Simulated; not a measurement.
# Sc on Pb(100): change of the work function, part 2 of 4

Wanted: Δφ(θ) for Sc/Pb(100), starting from the top site.

Plane-wave DFT, r2SCAN, built-in PAW (the session's first sound run).

So far, work function, upper face (eV): step 2 (the clean slab) 3.84.

## Step 3: The covered slab, k-mesh 5×5×1, coverage 0.25 ML

System of this step: Sc/Pb(100). The cell holds 17 atoms: 16 Pb and 1 Sc. Its edges and angles: a = 7.000 Å, b = 7.000 Å, c = 28.818 Å, α = 90.0°, β = 90.0°, γ = 90.0°. Vacuum lies along c.

The clean slab as it ended is repeated in the plane and the adsorbate is set on one face; the cell's size fixes the coverage, and the k-mesh shrinks with it to keep the sampling density about even. Adsorbate and upper layers relax, since the dipole depends on the height.

File input.yaml:

```yaml
crystal:
  lattice:
    - [7.0003571338, 0.0, 0.0]
    - [0.0, 7.0003571338, 0.0]
    - [0.0, 0.0, 28.8179966597]
  atoms:
    - { symbol: Pb, position: [0.25, 0.25, 0.3123048457] }
    - { symbol: Pb, position: [0.0, 0.0, 0.3981886782] }
    - { symbol: Pb, position: [0.25, 0.25, 0.4929170857] }
    - { symbol: Pb, position: [0.0, 0.0, 0.5725587679] }
    - { symbol: Pb, position: [0.25, 0.75, 0.3123048457] }
    - { symbol: Pb, position: [0.0, 0.5, 0.3981886782] }
    - { symbol: Pb, position: [0.25, 0.75, 0.4929170857] }
    - { symbol: Pb, position: [0.0, 0.5, 0.5725587679] }
    - { symbol: Pb, position: [0.75, 0.25, 0.3123048457] }
    - { symbol: Pb, position: [0.5, 0.0, 0.3981886782] }
    - { symbol: Pb, position: [0.75, 0.25, 0.4929170857] }
    - { symbol: Pb, position: [0.5, 0.0, 0.5725587679] }
    - { symbol: Pb, position: [0.75, 0.75, 0.3123048457] }
    - { symbol: Pb, position: [0.5, 0.5, 0.3981886782] }
    - { symbol: Pb, position: [0.75, 0.75, 0.4929170857] }
    - { symbol: Pb, position: [0.5, 0.5, 0.5725587679] }
    - { symbol: Sc, position: [0.0, 0.0, 0.6876951543] }
kpoints:
  mp_grid: { grid: [5, 5, 1] }
hamiltonian:
  xc: r2scan
scf:
  occupations: { method: fermi_dirac, width: 0.1 }
  convergence: { dr2_threshold: 1.0e-08 }
efield:
  axis: 3
  dipole_correction: true
  ramp_position: 0.97
  ramp_width: 0.06
relax:
  f_tol: 0.02
  max_steps: 60
  constraints: [{ sites: [0, 1, 4, 5, 8, 9, 12, 13] }]
output:
  bader: true
  dos: { projected: true, e_range: [-8, 4] }
  write_potential: true
  write_density: true
  volumetric_format: npy
  elf: true
```

On the command line:

```sh
dft run input.yaml --threads 4 --pin off --max-ram 12288MiB --backend cpu --events-out ev --progress --plain --runs-dir out
```

Numbers of over 12 decimals in the logs are rounded to 6 here.

What it wrote:

```text
[...]
Crystal: 17 atoms, lattice volume = 1412.226 Å³
Basis set: ecut = 500 eV, 35885 PW (Γ), exchange–correlation on 216×216×864 points (64 copies of the dense FFT grid, shifted against one another)
Bands: 141, of which v1, the nominal top of the filled ones, is band 118 counted from 1 (117 counted from 0)
Symmetry: 8 space group operations
[...]
k-points: 6 of 25
[...]
SCF iter   1: F=—  HF=-192869.008090 eV  |F-HF|=—  |Δ(HF+E_count)|=         —  Δρ=5.48e-3  dr2=8.83e-1  dr2_τ=2.35e-2  ethr=1.77e-3  p=0.311 e·Å  D=3.98e-2 V/Å  ΔV_dip=-1.15 eV  dr2_dipole=2.09e-1  V_vac-E_F(+/−)=2.59/3.74 eV  ⟨swp⟩=8.7  Hψ=3546  notcnv=0
[...]
SCF iter  15: F=-192868.915145 eV  HF=-192868.915145 eV  |F-HF|=4.25e-9  |Δ(HF+E_count)|=   1.72e-8  Δρ=5.08e-7  dr2=9.27e-9  dr2_τ=1.92e-10  ethr=4.26e-12  p=0.127 e·Å  D=1.63e-2 V/Å  ΔV_dip=-0.47 eV  dr2_dipole=2.47e-10  V_vac-E_F(+/−)=3.41/3.88 eV  ⟨swp⟩=11.3  Hψ=7114  notcnv=0
SCF 1 converged in 15 iterations: F = -192868.915145 eV  dr2 = 9.27e-9
[...]
relax step   1: F+E_penalty+E_count = -192868.91514531 eV  Δ(F+E_penalty+E_count) = +0.000e0 eV  max|allowed force component| = 8.126e-1 eV/Å  Δτ_max = 0.0000 Å  (15 SCF iters, accepted)
[...]
SCF iter  13: F=-192869.036480 eV  HF=-192869.036480 eV  |F-HF|=7.57e-10  |Δ(HF+E_count)|=   2.47e-9  Δρ=3.06e-7  dr2=1.96e-9  dr2_τ=4.71e-11  ethr=4.26e-12  p=0.137 e·Å  D=1.75e-2 V/Å  ΔV_dip=-0.51 eV  dr2_dipole=2.79e-10  V_vac-E_F(+/−)=3.37/3.87 eV  ⟨swp⟩=11.2  Hψ=5852  notcnv=0
SCF 2 converged in 13 iterations: F = -192869.036480 eV  dr2 = 1.96e-9
relax step   2: F+E_penalty+E_count = -192869.03648014 eV  Δ(F+E_penalty+E_count) = -1.213e-1 eV  max|allowed force component| = 8.541e-1 eV/Å  Δτ_max = 0.1928 Å  (13 SCF iters, accepted)
SCF iter   1: F=—  HF=-192869.034130 eV  |F-HF|=—  |Δ(HF+E_count)|=         —  Δρ=4.94e-3  dr2=8.65e-1  dr2_τ=2.09e0  ethr=5.75e-4  p=0.137 e·Å  D=1.75e-2 V/Å  ΔV_dip=-0.51 eV  dr2_dipole=8.25e-2  V_vac-E_F(+/−)=3.38/3.89 eV  ⟨swp⟩=5.5  Hψ=2397  notcnv=0
[...]
SCF iter  12: F=-192869.220498 eV  HF=-192869.220498 eV  |F-HF|=2.62e-9  |Δ(HF+E_count)|=   3.37e-8  Δρ=4.37e-7  dr2=2.86e-9  dr2_τ=1.50e-10  ethr=4.26e-12  p=0.154 e·Å  D=1.98e-2 V/Å  ΔV_dip=-0.57 eV  dr2_dipole=2.59e-11  V_vac-E_F(+/−)=3.28/3.85 eV  ⟨swp⟩=13.3  Hψ=6295  notcnv=0
SCF 3 converged in 12 iterations: F = -192869.220498 eV  dr2 = 2.86e-9
relax step   3: F+E_penalty+E_count = -192869.22049810 eV  Δ(F+E_penalty+E_count) = -1.840e-1 eV  max|allowed force component| = 6.175e-1 eV/Å  Δτ_max = 0.1948 Å  (12 SCF iters, accepted)
[... from here on, the SCF cycles and remarks between the steps are left out ...]
relax step   4: F+E_penalty+E_count = -192869.30034065 eV  Δ(F+E_penalty+E_count) = -7.984e-2 eV  max|allowed force component| = 4.504e-1 eV/Å  Δτ_max = 0.1947 Å  (12 SCF iters, accepted)
relax step   5: F+E_penalty+E_count = -192869.38082193 eV  Δ(F+E_penalty+E_count) = -8.048e-2 eV  max|allowed force component| = 1.529e-1 eV/Å  Δτ_max = 0.1916 Å  (13 SCF iters, accepted)
relax step   6: F+E_penalty+E_count = -192869.45105499 eV  Δ(F+E_penalty+E_count) = -7.023e-2 eV  max|allowed force component| = 2.043e-1 eV/Å  Δτ_max = 0.2000 Å  (12 SCF iters, accepted)
relax step   7: F+E_penalty+E_count = -192869.52615641 eV  Δ(F+E_penalty+E_count) = -7.510e-2 eV  max|allowed force component| = 1.418e-1 eV/Å  Δτ_max = 0.1953 Å  (12 SCF iters, accepted)
relax step   8: F+E_penalty+E_count = -192869.58204964 eV  Δ(F+E_penalty+E_count) = -5.589e-2 eV  max|allowed force component| = 3.144e-1 eV/Å  Δτ_max = 0.1950 Å  (11 SCF iters, accepted)
relax step   9: F+E_penalty+E_count = -192869.60302962 eV  Δ(F+E_penalty+E_count) = -2.098e-2 eV  max|allowed force component| = 7.736e-2 eV/Å  Δτ_max = 0.1308 Å  (11 SCF iters, accepted)
relax step  10: F+E_penalty+E_count = -192869.60467668 eV  Δ(F+E_penalty+E_count) = -1.647e-3 eV  max|allowed force component| = 3.933e-2 eV/Å  Δτ_max = 0.0891 Å  (10 SCF iters, accepted)
relax step  11: F+E_penalty+E_count = -192869.60580509 eV  Δ(F+E_penalty+E_count) = -1.128e-3 eV  max|allowed force component| = 2.992e-2 eV/Å  Δτ_max = 0.0434 Å  (10 SCF iters, accepted)
SCF iter   1: F=—  HF=-192869.563137 eV  |F-HF|=—  |Δ(HF+E_count)|=         —  Δρ=4.25e-4  dr2=2.01e-3  dr2_τ=5.19e-2  ethr=9.59e-6  p=0.232 e·Å  D=2.97e-2 V/Å  ΔV_dip=-0.86 eV  dr2_dipole=6.24e-5  V_vac-E_F(+/−)=2.96/3.81 eV  ⟨swp⟩=3.2  Hψ=2116  notcnv=0  defer=2
[...]
SCF iter   9: F=-192869.606191 eV  HF=-192869.606191 eV  |F-HF|=9.60e-10  |Δ(HF+E_count)|=   2.15e-8  Δρ=2.89e-7  dr2=3.37e-9  dr2_τ=6.81e-11  ethr=4.26e-12  p=0.234 e·Å  D=3.00e-2 V/Å  ΔV_dip=-0.86 eV  dr2_dipole=3.42e-11  V_vac-E_F(+/−)=2.95/3.81 eV  ⟨swp⟩=11.2  Hψ=5743  notcnv=0
SCF 12 converged in 9 iterations: F = -192869.606191 eV  dr2 = 3.37e-9
relax step  12: F+E_penalty+E_count = -192869.60619149 eV  Δ(F+E_penalty+E_count) = -3.864e-4 eV  max|allowed force component| = 5.872e-3 eV/Å  Δτ_max = 0.0254 Å  (9 SCF iters, accepted)
NSCF: frozen V_eff on 6 k-points
[...]
SCF iter   2: F=-192869.606191 eV  HF=-192869.606191 eV  |F-HF|=2.91e-11  |Δ(HF+E_count)|=   2.47e-9  Δρ=2.02e-7  dr2=9.84e-10  dr2_τ=3.27e-11  ethr=1.43e-12  p=0.234 e·Å  D=3.00e-2 V/Å  ΔV_dip=-0.86 eV  dr2_dipole=4.54e-12  V_vac-E_F(+/−)=2.95/3.81 eV  ⟨swp⟩=9.0  Hψ=5117  notcnv=0
SCF 13 converged in 2 iterations: F = -192869.606191 eV  dr2 = 9.84e-10
[...]
SCF converged after 2 iterations
Free energy (F): -192869.606191 eV
[...]
Internal energy: -192869.250461 eV  (E = F + TS)
E sigma→0 (E₀):  -192869.428326 eV
Entropy (-TS):   -0.355730 eV (-20.925 meV/atom)
Fermi energy:    1.792701 eV
Dipole field:    D = 0.029960 V/Å  (p = 0.233824 e·Å, saw-weighted, corrected)
Work function:   Φ+ = 2.9496 eV   Φ− = 3.8130 eV
[...]
--- Forces (eV/Å), atoms counted from 1 ---
  atom   1  Pb    -0.02706366    -0.02706366     0.28688543
  atom   2  Pb     0.00000000     0.00000000    -0.23984349
  atom   3  Pb    -0.00060366    -0.00060366    -0.00031052
  atom   4  Pb     0.00000000     0.00000000    -0.00588460
  atom   5  Pb    -0.02706366     0.02706366     0.28688543
  atom   6  Pb     0.00000000     0.00000000    -0.19965954
  atom   7  Pb    -0.00060366     0.00060366    -0.00031052
  atom   8  Pb    -0.00000000     0.00000000     0.00006375
  atom   9  Pb     0.02706366    -0.02706366     0.28688543
  atom  10  Pb     0.00000000     0.00000000    -0.19965954
  atom  11  Pb     0.00060366    -0.00060366    -0.00031052
  atom  12  Pb     0.00000000     0.00000000     0.00006375
  atom  13  Pb     0.02706366     0.02706366     0.28688543
  atom  14  Pb    -0.00000000     0.00000000    -0.49883720
  atom  15  Pb     0.00060366     0.00060366    -0.00031052
  atom  16  Pb    -0.00000000     0.00000000    -0.00263209
  atom  17  Sc    -0.00000000     0.00000000     0.00007150
  max |Σ_I F_I| component: 1.78e-5 eV/Å
--- Band table (eV; the first three rows and the last of 6) ---
  k-point 0: bands = [... 114 lower, 1.5138, 1.5138, 1.8609, 1.9869, 2.1448, 2.4362, 2.4362, 2.5227, ... 19 higher]
  k-point 1: bands = [... 114 lower, 1.3776, 1.4336, 1.5192, 1.9188, 2.0805, 2.2094, 2.3650, 2.4969, ... 19 higher]
  k-point 2: bands = [... 114 lower, 1.2390, 1.6696, 1.9041, 2.0145, 2.1950, 2.5013, 2.5480, 2.5712, ... 19 higher]
  k-point 5: bands = [... 114 lower, 1.2641, 1.4115, 1.4574, 1.6139, 1.8370, 1.9683, 2.1799, 2.2852, ... 19 higher]
--- Relaxed structure (12 steps of the walk, 12 accepted, 0 SCFs on fresh bases) ---
  F+E_penalty+E_count = -192869.60619149 eV   max|allowed force component| = 5.872e-3 eV/Å
  atoms:
    - { symbol: Pb, position: [0.25, 0.25, 0.3123048457] }
    - { symbol: Pb, position: [0.0, 0.0, 0.3981886782] }
    - { symbol: Pb, position: [0.272280, 0.272280, 0.493094] }
    - { symbol: Pb, position: [0, 0.0, 0.545408] }
    - { symbol: Pb, position: [0.25, 0.75, 0.3123048457] }
    - { symbol: Pb, position: [0.0, 0.5, 0.3981886782] }
    - { symbol: Pb, position: [0.272280, 0.727720, 0.493094] }
    - { symbol: Pb, position: [0, 0.5, 0.595172] }
    - { symbol: Pb, position: [0.75, 0.25, 0.3123048457] }
    - { symbol: Pb, position: [0.5, 0.0, 0.3981886782] }
    - { symbol: Pb, position: [0.727720, 0.272280, 0.493094] }
    - { symbol: Pb, position: [0.5, 0.0, 0.595172] }
    - { symbol: Pb, position: [0.75, 0.75, 0.3123048457] }
    - { symbol: Pb, position: [0.5, 0.5, 0.3981886782] }
    - { symbol: Pb, position: [0.727720, 0.727720, 0.493094] }
    - { symbol: Pb, position: [0.5, 0.5, 0.584500] }
    - { symbol: Sc, position: [0, 0.0, 0.638776] }
--- Bader charges: 17 sites ---
  site symbol  charge [e]  shift [e]
     0     Pb      0.0028     0.0000
     1     Pb      0.0004     0.0000
     2     Pb      0.0460     0.0000
     3     Pb     -0.3845     0.0000
     4     Pb      0.0028     0.0000
     5     Pb     -0.0233     0.0000
     6     Pb      0.0460     0.0000
     7     Pb     -0.3216     0.0000
     8     Pb      0.0028     0.0000
     9     Pb     -0.0233     0.0000
    10     Pb      0.0460     0.0000
    11     Pb     -0.3216     0.0000
    12     Pb      0.0028     0.0000
    13     Pb     -0.0109     0.0000
    14     Pb      0.0460     0.0000
    15     Pb     -0.0627     0.0000
    16     Sc      0.9520     0.0000
  estimated error of the sums over rays = 6.0e-4 e
```

Wall time 18 min (4 threads of Arm Neoverse V2, shared host); peak memory 7.5 GiB.

Step by step:

```tsv
step	energy less that of the first step (eV)	largest force component (eV/Å)
1	0.0000	0.8126
2	-0.1213	0.8541
3	-0.3054	0.6175
4	-0.3852	0.4504
5	-0.4657	0.1529
6	-0.5359	0.2043
7	-0.6110	0.1418
8	-0.6669	0.3144
9	-0.6879	0.0774
10	-0.6895	0.0393
11	-0.6907	0.0299
12	-0.6910	0.0059
```

The run keeps the 8 symmetry operations that it works with, so distortions that break them were not tested.

The atoms that moved most (Å):

```tsv
atom	dx	dy	dz	length
Sc17	0.000	0.000	-1.410	1.410
Pb4	0.000	0.000	-0.782	0.782
Pb12	0.000	0.000	0.652	0.652
Pb8	0.000	0.000	0.652	0.652
Pb16	0.000	0.000	0.344	0.344
Pb15	-0.156	-0.156	0.005	0.221
Pb7	0.156	-0.156	0.005	0.221
Pb11	-0.156	0.156	0.005	0.221
```

Final coordinates:

```xyz
17
Lattice="7.0004 0.0000 0.0000 0.0000 7.0004 0.0000 0.0000 0.0000 28.8180" Properties=species:S:1:pos:R:3
Pb    1.7501    1.7501    9.0000
Pb    0.0000    0.0000   11.4750
Pb    1.9061    1.9061   14.2100
Pb    0.0000    0.0000   15.7176
Pb    1.7501    5.2503    9.0000
Pb    0.0000    3.5002   11.4750
Pb    1.9061    5.0943   14.2100
Pb    0.0000    3.5002   17.1517
Pb    5.2503    1.7501    9.0000
Pb    3.5002    0.0000   11.4750
Pb    5.0943    1.9061   14.2100
Pb    3.5002    0.0000   17.1517
Pb    5.2503    5.2503    9.0000
Pb    3.5002    3.5002   11.4750
Pb    5.0943    5.0943   14.2100
Pb    3.5002    3.5002   16.8441
Sc    0.0000    0.0000   18.4083
```

Numbers from this step:

| Quantity | Value |
| --- | --- |
| energy at zero smearing | -192869.4283 eV |
| work function, upper face | 2.950 eV |
| work function, lower face | 3.813 eV |
| dipole along the normal | 0.2338 e·Å |
| step between the vacuum levels | -0.8634 eV |

Running mean over 2.475 Å of the planar mean; the ramp of the sawtooth is left out. The electron's electrostatic potential energy less the Fermi level by z:

```tsv
z (Å)	electron's electrostatic potential energy less the Fermi level (eV)
3.5	3.81
4.0	3.81
4.5	3.81
5.0	3.80
5.5	3.78
6.0	3.72
6.5	3.49
7.0	2.68
7.5	0.513
8.0	-2.16
8.5	-4.35
9.0	-5.17
9.5	-5.35
10.0	-5.39
10.5	-5.40
11.0	-5.39
11.5	-5.29
12.0	-4.86
12.5	-4.22
13.0	-4.18
13.5	-4.71
14.0	-5.70
14.5	-6.18
15.0	-5.71
15.5	-4.89
16.0	-4.32
16.5	-4.42
17.0	-4.58
17.5	-4.21
18.0	-2.90
18.5	-1.14
19.0	0.508
19.5	1.59
20.0	2.32
20.5	2.71
21.0	2.86
21.5	2.91
22.0	2.94
22.5	2.94
23.0	2.95
23.5	2.95
24.0	2.95
24.5	2.95
25.0	2.95
25.5	2.95
```

The density of states has structure finer than the step of the table below, so its rows give means over 0.25 eV, whole bins alone (the curve runs from -8 to 1.98 eV). Peaks (eV: height): -7.880: 27.1, -7.670: 30.2, 0.720: 29.3, 0.840: 39.9, 0.900: 32.1, 0.960: 36.3, 1.050: 28.3.

The density of states by energy, zero at the Fermi level; means over each step:

energy (eV), density of states (states/eV a cell) and a bar:
```
    -7.75        8.8 ##########
    -7.50        7.9 #########
    -7.25        8.8 ##########
    -7.00        7.4 #########
    -6.75        2.2 ###
    -6.50        0.0 
    -6.25        0.0 
    -6.00        0.0 
    -5.75        0.0 
    -5.50        0.0 
    -5.25        0.0 
    -5.00        0.0 
    -4.75        0.0 
    -4.50        0.0 
    -4.25        0.0 
    -4.00        0.0 
    -3.75        0.5 #
    -3.50        4.1 #####
    -3.25        6.1 #######
    -3.00        6.4 ########
    -2.75        9.7 ###########
    -2.50       11.2 #############
    -2.25       13.9 ################
    -2.00       14.5 #################
    -1.75       11.3 #############
    -1.50        8.5 ##########
    -1.25       13.0 ###############
    -1.00       10.7 #############
    -0.75        6.7 ########
    -0.50        5.3 ######
    -0.25       14.7 #################
     0.00       10.9 #############
     0.25       10.0 ############
     0.50       17.1 ####################
     0.75       25.5 ##############################
     1.00       19.7 #######################
     1.25       12.2 ##############
     1.50       13.1 ###############
     1.75       15.1 ##################
```

Projected DOS per atom over height of the atomic layer and energy from the Fermi level. Layers: Pb4 Pb4 Pb4 Pb Pb3 Sc from below.

Values in states/eV, 22 rows by 6 columns, each cell a mean:
```
0.7 0.7 0.8 0.5 0.7 1.5
0.6 0.5 0.5 0.7 0.6 3.1
1.0 0.6 0.7 0.4 1.0 9.3
0.7 0.3 0.6 0.3 0.7 3.5
0.5 0.4 0.4 0.4 1.1 2.1
0.6 0.4 0.4 0.5 0.6 1.1
0.6 0.4 0.4 0.4 0.6 0.8
0.6 0.5 0.4 0.5 0.7 0.6
0.8 0.7 0.7 0.8 0.9 0.4
0.7 0.9 0.8 0.6 0.6 0.3
0.3 0.6 0.7 0.9 0.4 0.2
0.2 0.4 0.5 0.6 0.2 0.1
0.1 0.1 0.1 0.2 0.1 0.0
0.0 0.0 0.0 0.0 0.0 0.0
0.0 0.0 0.0 0.0 0.0 0.0
0.0 0.0 0.0 0.0 0.0 0.0
0.0 0.0 0.0 0.0 0.0 0.0
0.0 0.0 0.0 0.0 0.0 0.0
0.0 0.0 0.0 0.0 0.0 0.0
0.3 0.2 0.4 0.6 0.2 0.1
0.5 0.5 0.4 0.4 0.4 0.0
0.7 0.9 0.6 0.4 0.8 0.1
```
Columns: height of the atomic layer (Å) from 9 to 18.4 (not evenly spaced); rows upwards: energy from the Fermi level (eV) from -7.96 to 1.95.

Valence density in the ca plane at fractional y = 0.000, with atoms of Pb and Sc within 0.2 Å of it. It is the smooth field of the valence electrons, not physical close to the nuclei.

Values in units of 1e0 e/Å³, 10 rows by 16 columns, each cell a mean:
```
0.2 3.5 2.0 0.1 0.1 2.2 3.4 0.4 3.3 1.7 0.0 0.0 0.0 0.0 0.0 0.0
0.1 0.4 0.3 0.1 0.1 0.3 0.4 0.1 0.2 0.1 0.0 0.0 0.0 0.0 0.0 0.0
0.1 0.1 0.1 0.1 0.1 0.1 0.1 0.1 0.1 0.0 0.0 0.0 0.0 0.0 0.0 0.0
0.1 0.8 0.5 0.1 0.1 0.1 0.2 1.0 0.3 0.0 0.0 0.0 0.0 0.0 0.0 0.0
0.3 4.9 2.8 0.1 0.0 0.1 0.8 6.0 1.2 0.0 0.0 0.0 0.0 0.0 0.0 0.0
0.2 3.5 2.0 0.1 0.0 0.1 0.6 4.3 0.9 0.0 0.0 0.0 0.0 0.0 0.0 0.0
0.1 0.4 0.3 0.1 0.1 0.1 0.1 0.5 0.2 0.0 0.0 0.0 0.0 0.0 0.0 0.0
0.1 0.1 0.1 0.1 0.1 0.1 0.1 0.1 0.1 0.0 0.0 0.0 0.0 0.0 0.0 0.0
0.1 0.8 0.5 0.1 0.1 0.6 0.8 0.2 0.6 0.3 0.0 0.0 0.0 0.0 0.0 0.0
0.3 4.9 2.8 0.1 0.1 3.0 4.7 0.5 4.4 2.4 0.0 0.0 0.0 0.0 0.0 0.0
```
Columns run along c (16.0 Å, from fractional 0.34 to 0.89 of the cell), rows up along a (7.0 Å). Atoms in or near the plane, at fractional coordinates: Pb at (0.40, 0.00), Pb at (0.55, 0.00), Pb at (0.40, 0.50), Pb at (0.60, 0.50), Sc at (0.64, 0.00).

Electrostatic potential energy in the ca plane at fractional y = 0.000, with atoms of Pb and Sc within 0.2 Å of it. With pseudopotentials it is smooth inside the atoms' cores, unlike the true potential.

Values in eV, 10 rows by 16 columns, each cell a mean:
```
 -2 -33 -26   3   3 -27 -32  -5 -31 -21   1   4   5   5   5   5
  3  -7  -3   4   4  -4  -6   2  -5  -3   3   4   5   5   5   5
  4   2   3   4   4   4   4   3   3   4   4   5   5   5   5   5
  2 -16  -9   4   4   4  -1 -19  -3   5   5   5   5   5   5   5
 -3 -33 -29   3   5   5 -15 -31 -19   4   5   5   5   5   5   5
 -2 -33 -26   3   5   5 -11 -34 -16   4   5   5   5   5   5   5
  3  -7  -3   4   4   4   2  -8   1   5   5   5   5   5   5   5
  4   2   3   4   4   3   3   4   3   3   4   5   5   5   5   5
  2 -16  -9   4   3 -10 -15   1 -11  -7   2   4   5   5   5   5
 -3 -33 -28   3   2 -29 -32  -7 -35 -25   0   4   5   5   5   5
```
Columns run along c (16.0 Å, from fractional 0.34 to 0.89 of the cell; values clipped at the 3rd and 97th percentile), rows up along a (7.0 Å). Atoms in or near the plane, at fractional coordinates: Pb at (0.40, 0.00), Pb at (0.55, 0.00), Pb at (0.40, 0.50), Pb at (0.60, 0.50), Sc at (0.64, 0.00).

ELF in the ca plane at fractional y = 0.000, with atoms of Pb and Sc within 0.2 Å of it. It is the smooth field of the valence electrons, not physical close to the nuclei.

Ten even steps from '0' (0.00) to '9' (0.74), each cell a mean:
```
34430025531134420035638759821244310000000000
33454355521134443355624998300233210000000000
33445555311124444555521342001122100000000000
33333433211123344444443322112211000000000000
33333222111112222223456766543211000000000000
33334443211111111234556777653210000000000000
33445555321111112345555666542110000000000000
23453355431111113454335555421100000000000000
24530025531101123452004555321000000000000000
24520025531001124441003555311000000000000000
24442145531111123453124555321000000000000000
23455555421111112445555565432100000000000000
33344444311111111344556676543210000000000000
33333332111111222223567777653210000000000000
33333332111112333333455544332211000000000000
33344444311123444444432221001221100000000000
33445555421134444455522685100222110000000000
34442145531134431245627999611233210000000000
34420025531145410025649528931244310000000000
```
Columns run along c (16.0 Å, from fractional 0.34 to 0.89 of the cell), rows up along a (7.0 Å). Atoms in or near the plane, at fractional coordinates: Pb at (0.40, 0.00), Pb at (0.55, 0.00), Pb at (0.40, 0.50), Pb at (0.60, 0.50), Sc at (0.64, 0.00).

The relaxation took 12 steps and lowered the energy by 0.69 eV; the largest force on the free atoms ends at 0.0059 eV/Å.

By hand: a sheet of dipoles makes a step −p/(ε₀A) in the electron's potential. With e/ε₀ = 180.95 V·Å, p = 0.2338 e·Å and A = 49.01 Å², that is −180.95 × (0.2338) / 49.01 = -0.863 eV, and the two vacuum levels of the run differ by -0.863 eV.

The covered face has 2.95 eV, -0.89 eV against the clean one; the bare back face has moved by +0.01 eV, a measure of how thin the slab is.

(Part 2 of 4 ends here.)

[Logs are printed without paths, hosts, clocks, repeated set-up lines and the standing remarks that a program may print on its own settings, such as how far it seeks lower states.]

[Hosts, paths, dates, database ids (printed as entryN), source tags and the programs' standing remarks are cut or masked in the printed files.]

[Maps of the electrostatic potential energy from the program leave out the sawtooth potential of an applied field or a dipole correction, so their vacuum need not be flat; planar profiles and work functions include it.]

[The density of states shown here was stored with 400 of the rows of the run's finer table, so its peaks can read low, often by over a quarter, or be missed, and its means over a window can be off by a tenth or more.]
